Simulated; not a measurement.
# 1T-TaSeTe monolayer in a perpendicular field

Aim: how the 1T-TaSeTe monolayer screens a field along its normal, and what the field does to its bands. A positive field points along +c.

Method: plane-wave DFT, PBE-D3(BJ), built-in PAW.

## 1. Starting point

The cell holds 3 atoms: 1 Te, 1 Ta and 1 Se. Cell: a = 3.828 Å, b = 3.828 Å, c = 38.161 Å, α = 90.0°, β = 90.0°, γ = 120.0°. Vacuum lies along c.

## 2. Relaxation

The starting cell is a guess, so the in-plane lattice and the atoms are relaxed first, with the slab cut off from its images along the normal.

Input file input.yaml:

```yaml
crystal:
  lattice:
    - [3.827645, 0.0, 0.0]
    - [-1.9138225, 3.3148378067, 0.0]
    - [0.0, 0.0, 38.1605983637]
  atoms:
    - { symbol: Te, position: [0.6666666667, 0.3333333333, 0.453347189] }
    - { symbol: Ta, position: [0.0, 0.0, 0.5037622936], spin: 1.0 }
    - { symbol: Se, position: [0.3333333333, 0.6666666667, 0.546652811] }
  periodic: [true, true, false]
magnetization:
  spin_polarized: true
kpoints:
  mp_grid: { grid: [12, 12, 1] }
hamiltonian:
  xc: pbe
  dispersion: d3bj
scf:
  occupations: { method: fermi_dirac, width: 0.05 }
  convergence: { dr2_threshold: 1.0e-09 }
relax:
  f_tol: 0.004
  max_steps: 90
  cell: {}
output:
  write_potential: true
  write_density: true
  volumetric_format: npy
```

Started as:

```
dft run input.yaml --threads 2 --pin off --max-ram 3072MiB --backend cpu --events-out ev --progress --plain --runs-dir out
```

Numbers of over 12 decimals in the logs are rounded to 6 here.

The log of the run:

```text
Warning: relax.cell: scf.convergence.dr2_threshold = 1e-9 eV is looser than the 1.6314116076e-10 eV advised for a relaxation that steers and ends on the stress (1e-10 eV for each atom of the cell: 3, times the square of relax.cell.stress_2d_tol = 0.05 N/m over 13.6 Å (the atoms' height at the walk's start and 5 Å past either face), 3.687e-2 GPa, over a crystal's default 0.05). What an SCF threshold leaves in a stress goes as its square root, and in the free energy as the threshold itself, and one threshold admits the most on a small cell: [figures from the program's tests cut] Set scf.convergence.dr2_threshold to 1.6314116076e-10 eV or tighter. [rest of the remark cut]
Engine: dft, x86_64-unknown-linux-gnu
Pseudopotentials: kind: paw
Pseudopotential: Te, paw, valence charge 16, recommended cutoff 420 eV (normal), Te.paw
Pseudopotential: Ta, paw, valence charge 13, recommended cutoff 420 eV (normal), Ta.paw
Pseudopotential: Se, paw, valence charge 16, recommended cutoff 420 eV (normal), Se.paw
Functional definition: PBE
  parameter kappa = 0.804
  parameter beta = 0.066725
  exchange = pbe_x(kappa = kappa, mu = beta*pi^2/3)
  correlation = pbe_c(beta = beta)
Crystal: 3 atoms, lattice volume = 484.183 Å³
Basis set: ecut = 420 eV, 9451 PW (Γ), exchange–correlation on 54×54×512 points (8 copies of the dense FFT grid, shifted against one another)
Bands: 28, of which v1, the nominal top of the filled ones, is band 23 counted from 1 (22 counted from 0)
Symmetry: 6 space group operations
Space group: P3m1 (ITA 156), of the structure as read, at distance tolerance 7.9e-5 Å
Magnetic group: BNS 156.49 (UNI 1279), of the structure as read, at distance tolerance 7.9e-5 Å
k-points: 19 of 144 (time reversal used)
Non-local potential: Te, projectors of the file, l = 0: 2, l = 1: 2, l = 2: 2, l = 3: 2
Non-local potential: Ta, projectors of the file, l = 0: 3, l = 1: 2, l = 2: 2, l = 3: 1
Non-local potential: Se, projectors of the file, l = 0: 2, l = 1: 2, l = 2: 3, l = 3: 1
PAW form: soft (Blöchl's): semilocal exchange-correlation on the pseudo side does not see the compensation charge
PAW one-centre angular grid: Te, 590 points (default); XC on 64 Gauss nodes
PAW one-centre angular grid: Ta, 590 points (default); XC on 64 Gauss nodes
PAW one-centre angular grid: Se, 590 points (default); XC on 64 Gauss nodes
Initial density: superposition of atomic densities (neutral atoms: chi_scale 0, normalization atom)
Starting moments: Σ|m| = 1 μB on 1 of 3 sites
Initial wavefunctions: pseudopotential atomic-orbital guess
Functional: x = pbe(κ = 0.804, μ = 0.219515), c = pbe(β = 0.066725)
SCF iter   1: F=—  HF=-22383.635191 eV  |F-HF|=—  |Δ(HF+E_count)|=         —  Δρ=7.75e-3 (↑7.75e-3 ↓6.26e-3)  dr2=1.43e0  dr2_m=2.39e-2  M=0.591 μB ∫|m|=0.790 μB  β_m=0.30  ethr=3.10e-3  ⟨swp⟩=15.3  Hψ=6933  notcnv=0
Mixer restart at iter 1: flushing history
preconditioner: auto → LDOS  [metal: Δε(μ)=0.036 eV  Ē_g=7.602 eV  σ=0.050 eV  W_gap=0.18  n_scr=22 (ndim 8)  ℏωp=7.0 eV  f_vac=0.796  D(μ)=2.11/eV (n_scr^D=10)]
spin=Collinear: LDOS preconditioning applied to the charge; magnetization (m = ρ↑ − ρ↓) channel mixes plain (no charge-response kernel on spin).
SCF iter   2: F=—  HF=-22383.430418 eV  |F-HF|=—  |Δ(HF+E_count)|=   2.05e-1  Δρ=5.42e-3 (↑5.42e-3 ↓4.35e-3)  dr2=6.10e-1  dr2_m=1.34e-2  M=0.553 μB ∫|m|=0.757 μB  β_m=0.55  ethr=3.10e-3  ⟨swp⟩=2.2  Hψ=1738  notcnv=0  defer=10
SCF iter   3: F=—  HF=-22383.335992 eV  |F-HF|=—  |Δ(HF+E_count)|=   9.44e-2  Δρ=1.49e-3 (↑1.49e-3 ↓1.20e-3)  dr2=2.03e-2  dr2_m=2.31e-3  M=0.441 μB ∫|m|=0.645 μB  β_m=0.58  ethr=1.35e-3  ⟨swp⟩=4.1  Hψ=2091  notcnv=0  defer=11
SCF iter   4: F=—  HF=-22383.356517 eV  |F-HF|=—  |Δ(HF+E_count)|=         —  Δρ=1.45e-3 (↑1.45e-3 ↓1.26e-3)  dr2=1.63e-3  dr2_m=7.53e-3  M=0.273 μB ∫|m|=0.433 μB  β_m=0.58  ethr=4.51e-5  ⟨swp⟩=3.5  Hψ=2493  notcnv=0  defer=9
SCF iter   5: F=—  HF=-22383.359434 eV  |F-HF|=—  |Δ(HF+E_count)|=   2.92e-3  Δρ=9.31e-4 (↑9.31e-4 ↓8.97e-4)  dr2=2.79e-4  dr2_m=3.61e-3  M=0.225 μB ∫|m|=0.357 μB  β_m=0.66  ethr=3.62e-6  ⟨swp⟩=3.1  Hψ=1978  notcnv=0  defer=9
SCF iter   6: F=—  HF=-22383.362956 eV  |F-HF|=—  |Δ(HF+E_count)|=   3.52e-3  Δρ=4.33e-4 (↑4.33e-4 ↓3.81e-4)  dr2=9.28e-5  dr2_m=7.31e-4  M=0.132 μB ∫|m|=0.207 μB  β_m=0.89  ethr=6.20e-7  ⟨swp⟩=4.1  Hψ=2638  notcnv=0  defer=9
SCF iter   7: F=—  HF=-22383.364227 eV  |F-HF|=—  |Δ(HF+E_count)|=   1.27e-3  Δρ=1.88e-4 (↑1.25e-4 ↓1.88e-4)  dr2=1.43e-4  dr2_m=1.04e-4  M=0.056 μB ∫|m|=0.085 μB  β_m=0.95  ethr=2.06e-7  ⟨swp⟩=4.2  Hψ=2663  notcnv=0  defer=7
SCF iter   8: F=—  HF=-22383.364480 eV  |F-HF|=—  |Δ(HF+E_count)|=   2.54e-4  Δρ=4.51e-5 (↑3.99e-5 ↓4.51e-5)  dr2=3.52e-6  dr2_m=7.24e-6  M=0.012 μB ∫|m|=0.017 μB  β_m=0.97  ethr=2.06e-7  ⟨swp⟩=3.4  Hψ=2355  notcnv=0  defer=7
SCF iter   9: F=—  HF=-22383.364495 eV  |F-HF|=—  |Δ(HF+E_count)|=   1.43e-5  Δρ=1.28e-5 (↑1.28e-5 ↓1.15e-5)  dr2=2.58e-6  dr2_m=2.70e-7  M=-0.002 μB ∫|m|=0.004 μB  β_m=0.82  ethr=7.81e-9  ⟨swp⟩=4.7  Hψ=2670  notcnv=0  defer=7
SCF iter  10: F=—  HF=-22383.364494 eV  |F-HF|=—  |Δ(HF+E_count)|=   3.30e-7  Δρ=5.59e-6 (↑5.59e-6 ↓5.56e-6)  dr2=7.12e-8  dr2_m=1.27e-7  M=-0.002 μB ∫|m|=0.003 μB  β_m=0.84  ethr=5.74e-9  ⟨swp⟩=2.9  Hψ=2162  notcnv=0  defer=7
SCF iter  11: F=—  HF=-22383.364495 eV  |F-HF|=—  |Δ(HF+E_count)|=   4.84e-7  Δρ=1.26e-6 (↑1.08e-6 ↓1.26e-6)  dr2=7.36e-9  dr2_m=5.38e-9  M=-0.000 μB ∫|m|=0.000 μB  β_m=0.81  ethr=1.58e-10  ⟨swp⟩=4.2  Hψ=2662  notcnv=0  defer=7
SCF iter  12: F=—  HF=-22383.364495 eV  |F-HF|=—  |Δ(HF+E_count)|=   1.53e-8  Δρ=3.86e-7 (↑3.86e-7 ↓3.18e-7)  dr2=6.68e-10  dr2_m=4.97e-10  M=0.000 μB ∫|m|=0.000 μB  β_m=0.84  ethr=1.63e-11  ⟨swp⟩=3.3  Hψ=2378  notcnv=0  defer=7
SCF iter  13: F=—  HF=-22383.364495 eV  |F-HF|=—  |Δ(HF+E_count)|=   4.43e-9  Δρ=1.86e-7 (↑1.82e-7 ↓1.86e-7)  dr2=5.72e-11  dr2_m=1.38e-10  M=0.000 μB ∫|m|=0.000 μB  β_m=0.82  ethr=1.48e-12  ⟨swp⟩=3.3  Hψ=2421  notcnv=0  defer=7
SCF iter  14: F=-22383.364495 eV  HF=-22383.364495 eV  |F-HF|=9.46e-11  |Δ(HF+E_count)|=   1.04e-9  Δρ=4.54e-8 (↑3.99e-8 ↓4.54e-8)  dr2=8.54e-12  dr2_m=6.96e-12  M=0.000 μB ∫|m|=0.000 μB  ethr=1.00e-12  ⟨swp⟩=7.9  Hψ=6882  notcnv=0
[...]
relax step   4: F+E_penalty+E_count = -22383.91945836 eV  Δ(F+E_penalty+E_count) = -3.592e-2 eV  max|allowed force component| = 6.367e-2 eV/Å  Δτ_max = 0.0620 Å  P = +0.680 N/m  Ω = 410.396 Å³  energy of the carried Pulay correction = +2.049e-3 eV  fix = [c, alpha, beta]  reactions: c +0.000 N/m  (11 SCF iters, accepted)
[...]
relax step   5: F+E_penalty+E_count = -22383.92257825 eV  Δ(F+E_penalty+E_count) = -3.120e-3 eV  max|allowed force component| = 1.103e-2 eV/Å  Δτ_max = 0.0118 Å  P = -0.062 N/m  Ω = 416.859 Å³  energy of the carried Pulay correction = +1.856e-3 eV  fix = [c, alpha, beta]  reactions: c -0.000 N/m  (10 SCF iters, accepted)
[...]
relax step   6: F+E_penalty+E_count = -22383.92260746 eV  Δ(F+E_penalty+E_count) = -2.921e-5 eV  max|allowed force component| = 6.162e-4 eV/Å  Δτ_max = 0.0002 Å  P = -0.004 N/m  Ω = 416.532 Å³  energy of the carried Pulay correction = +1.866e-3 eV  fix = [c, alpha, beta]  reactions: c -0.000 N/m  (7 SCF iters, accepted)
Basis set: ecut = 420 eV, 8041 PW (Γ), exchange–correlation on 48×48×512 points (8 copies of the dense FFT grid, shifted against one another)
Initial wavefunctions: pseudopotential atomic-orbital guess (no wavefunctions were taken with the density)
iter 1 solved again at ethr=3.25e-7 eV; its pass at ethr=3.10e-3 eV (dr2=1.46e-4 eV) is discarded
SCF iter   1: F=—  HF=-22383.921190 eV  |F-HF|=—  |Δ(HF+E_count)|=         —  Δρ=2.41e-5 (↑2.41e-5 ↓2.41e-5)  dr2=1.20e-6  dr2_m=7.36e-11  M=0.000 μB ∫|m|=0.000 μB  β_m=0.65  ethr=3.25e-7  ⟨swp⟩=7.2  Hψ=11918  notcnv=0
preconditioner: auto → LDOS  [metal: Δε(μ)=0.046 eV  Ē_g=8.141 eV  σ=0.050 eV  W_gap=0.23  n_scr=18 (ndim 8)  ℏωp=7.5 eV  f_vac=0.801  D(μ)=1.98/eV (n_scr^D=10)]
spin=Collinear: LDOS preconditioning applied to the charge; magnetization (m = ρ↑ − ρ↓) channel mixes plain (no charge-response kernel on spin).
SCF iter   2: F=—  HF=-22383.921272 eV  |F-HF|=—  |Δ(HF+E_count)|=   8.18e-5  Δρ=8.44e-6 (↑8.44e-6 ↓8.44e-6)  dr2=2.24e-7  dr2_m=3.94e-11  M=0.000 μB ∫|m|=0.000 μB  β_m=0.52  ethr=2.66e-9  ⟨swp⟩=3.7  Hψ=2421  notcnv=0
SCF iter   3: F=—  HF=-22383.921272 eV  |F-HF|=—  |Δ(HF+E_count)|=   3.18e-7  Δρ=3.25e-6 (↑3.25e-6 ↓3.23e-6)  dr2=2.30e-8  dr2_m=2.27e-11  M=0.000 μB ∫|m|=0.000 μB  β_m=0.59  ethr=4.99e-10  ⟨swp⟩=2.8  Hψ=2226  notcnv=0
SCF iter   4: F=—  HF=-22383.921272 eV  |F-HF|=—  |Δ(HF+E_count)|=   8.17e-8  Δρ=5.14e-7 (↑5.14e-7 ↓5.07e-7)  dr2=1.77e-9  dr2_m=9.00e-12  M=0.000 μB ∫|m|=0.000 μB  β_m=0.67  ethr=5.10e-11  ⟨swp⟩=3.2  Hψ=2262  notcnv=0
SCF iter   5: F=-22383.921272 eV  HF=-22383.921272 eV  |F-HF|=9.50e-10  |Δ(HF+E_count)|=   3.67e-9  Δρ=1.02e-7 (↑9.06e-8 ↓1.02e-7)  dr2=4.99e-10  dr2_m=2.62e-12  M=0.000 μB ∫|m|=0.000 μB  ethr=2.22e-12  ⟨swp⟩=13.3  Hψ=8781  notcnv=0
the starting moments were not kept: the SCF closed with an absolute magnetisation of 1.1e-5 μB, where they sum to 1 μB in size (1 site). That is at most 0.1 of that sum. Measured as dr2_m measures the in/out step, that magnetisation stands 1.5e-11 eV from none, at or under the dr2_threshold of 1.0e-9 eV: it is no larger than a step whose dr2_m would equal this threshold.
SCF 7 converged in 5 iterations: F = -22383.921272 eV  dr2 = 4.99e-10
relax step   7: F+E_penalty+E_count = -22383.92127242 eV  Δ(F+E_penalty+E_count) = +1.335e-3 eV  max|allowed force component| = 2.823e-4 eV/Å  Δτ_max = 0.0000 Å  P = -0.014 N/m  Ω = 416.532 Å³  fix = [c, alpha, beta]  reactions: c -0.000 N/m  stress off target by 1.41e-2 N/m on what of the cell is left free  SCF on the basis re-selected at this cell (its energy is not comparable with the rows above)  (5 SCF iters)
basis re-selected at this cell: Δ(F+E_penalty+E_count) = +1.335e-3 eV, ΔP = -0.010 N/m vs the last step (what re-selecting the basis moved, of the pressure what is left beyond the Pulay correction that the steps carried, after the strain that the cell walked since its last selection, with what the two solves' SCF thresholds leave and, on support functions, any second-order correction that the steps lacked; it is no measure of the basis error at this ecutwfc). The dense FFT grid was sized anew with the basis: this SCF ran on 24×24×256 points, the steps before it on 27×27×256, so part of this shift can come from that change (see relax.cell in the input reference). [rest of the remark cut]
WARN: The input density's exchange-correlation potential varies sharply where the density is thin. Do not read a vacuum level from v_tot or v_xc, or from such a field of the output density. On a cell that repeats whose density bears no net charge and no dipole along the vacuum's axis use v_es (v_loc + v_h of the components); under efield.dipole_correction with no amplitude use v_es + v_field, which holds any external [...]
SCF converged after 5 iterations
Magnetization: 0.0000 μB (22.5000 up, 22.5000 down)
Absolute magnetization: 0.0000 μB (∫|ρ↑−ρ↓|, with the PAW one-centre terms)
Spin contamination: 0.0000 ħ² per cell (⟨S²⟩ above its minimum at these occupations)
Per-site moments (μB) at R_I (Å): [(-6.544533946970336e-7, 1.152489), (5.265781882661227e-6, 1.072439), (-1.1802627456517882e-8, 1.072439)]
Free energy (F): -22383.921272 eV
Harris-Foulkes:  -22383.921272 eV  (|F-HF|=9.50e-10)
Internal energy: -22383.904829 eV  (E = F + TS)
E sigma→0 (E₀):  -22383.913051 eV
Entropy (-TS):   -0.016444 eV (-5.481 meV/atom)
Fermi energy:    -4.417000 eV
--- Per-component energies (eV) ---
  E_band       = -1485.873352
  E_kinetic    = 665.611313
  E_local      = -134206.955787  (includes V_loc(G=0)·N_el)
  E_nonlocal   = -891.549837
  E_hartree    = 66814.152457
  E_xc         = -447.313536
  E_vxc        = -406.828922  (∫ρ·V_xc dr)
  E_paw        = -14970.507032  (= ΣΔE_a)
  E_vpaw       = -274.452030  (= ΣTr[D̂ρ^β])
  E_aug_tail   = -0.000608  (compensation charges beyond the density's cutoff)
  E_ewald      = 60653.680256
  E_disp       = -1.022055  (pairwise vdW)
  E_smearing   = -0.016444  (= −TS)
  E_closure    = -0.000000  (closes the sum)
  Σ components = -22383.921272   (vs F -22383.921272, Δ=0.00e0)
--- Forces (eV/Å), atoms counted from 1 ---
  atom   1  Te    -0.00000000    -0.00000000     0.00004677
  atom   2  Ta     0.00000000     0.00000000     0.00023739
  atom   3  Se     0.00000000     0.00000000    -0.00028137
  max |Σ_I F_I| component: 2.79e-6 eV/Å
--- 2D stress c σ (N/m, compression-positive) ---
       -0.014140       0.000000       0.000000
        0.000000      -0.014140       0.000000
        0.000000       0.000000      -0.000000
  P = ½ c Tr σ = -0.0141 N/m
--- Band table (eV; the first three rows and the last of 38) ---
  k-point 0 ↑: bands = [... 19 lower, -7.0256, -4.3891, -4.2222, -4.2222, -3.7675, -3.7675, -1.0002, -0.3992, ... 1 higher]
  k-point 1 ↑: bands = [... 19 lower, -6.6426, -5.0699, -4.6567, -4.3709, -3.5082, -3.3511, -0.9733, -0.7897, ... 1 higher]
  k-point 2 ↑: bands = [... 19 lower, -6.6189, -6.1908, -5.1405, -4.5533, -3.3218, -2.9305, -1.5414, -0.6116, ... 1 higher]
  k-point 18 ↓: bands = [... 19 lower, -7.8390, -7.6519, -7.4198, -3.3158, -3.0677, -3.0558, -0.9074, -0.4039, ... 1 higher]
  the weakly bound empty levels are not read free of the cell's end (no_gap_told)
--- Relaxed structure (6 steps of the walk, 6 accepted, 1 SCFs on fresh bases) ---
  F+E_penalty+E_count = -22383.92127242 eV   max|allowed force component| = 2.823e-4 eV/Å   (the final SCF, on the basis selected at the relaxed cell)
  cell:  # Å, volume = 416.5319 Å³
    - [3.550187, 0, 0]
    - [-1.775094, 3.074552, 0]
    - [0, 0, 38.1605983637]
  atoms:
    - { symbol: Te, position: [0.666667, 0.333333, 0.454115] }
    - { symbol: Ta, position: [-1.125170679061422e-19, 0, 0.503868] }
    - { symbol: Se, position: [0.333333, 0.666667, 0.545779] }
```

Run time: 2.4 min. Hardware: 2 threads of Intel Xeon Platinum 8488C (Sapphire Rapids), shared host; peak memory 1 GiB; 4.7 min of CPU time.

The steps of the relaxation:

```csv
step,energy less that of the first step (eV),largest force component (eV/Å),volume (Å³)
1,0.0000,1.5824,484.18
2,-0.3104,0.7661,469.91
3,-0.5190,0.2119,438.01
4,-0.5550,0.0637,410.40
5,-0.5581,0.0110,416.86
6,-0.5581,0.0006,416.53
7*,-0.5568,0.0003,416.53
```

Relaxation steps marked * repeat the geometry before them on a plane-wave basis chosen anew for their cell, so energy and pressure can jump there.

The run keeps the 6 symmetry operations that it works with, so distortions that break them were not tested.

```csv
cell as run,before,after,change
a (Å),3.828,3.550,-7.2 %
b (Å),3.828,3.550,-7.2 %
```

The atoms that moved most (Å, along periodic axes as changes of fractional coordinates times the final cell, across vacuum about the mean position):

```csv
atom,dx,dy,dz,length
Se3,0.000,0.000,-0.033,0.033
Te1,0.000,0.000,0.029,0.029
```

The relaxed structure:

```xyz
3
Lattice="3.5502 0.0000 0.0000 -1.7751 3.0746 0.0000 0.0000 0.0000 38.1606" Properties=species:S:1:pos:R:3
Te    1.7751    1.0249   17.3293
Ta    0.0000    0.0000   19.2279
Se    0.0000    2.0497   20.8273
```

Numbers from this step:

- energy at zero smearing: -22383.9131 eV

The lattice constant a goes from 3.828 to 3.550 Å.

(Continued in part 2 of 2.)

[Logs are printed without paths, hosts, clocks, repeated set-up lines and the standing remarks that a program may print on its own settings, such as how far it seeks lower states.]

[Hosts, paths, dates, database ids (printed as entryN), source tags and the programs' standing remarks are cut or masked in the printed files.]

[Maps of the electrostatic potential energy from the program leave out the sawtooth potential of an applied field or a dipole correction, so their vacuum need not be flat; planar profiles and work functions include it.]
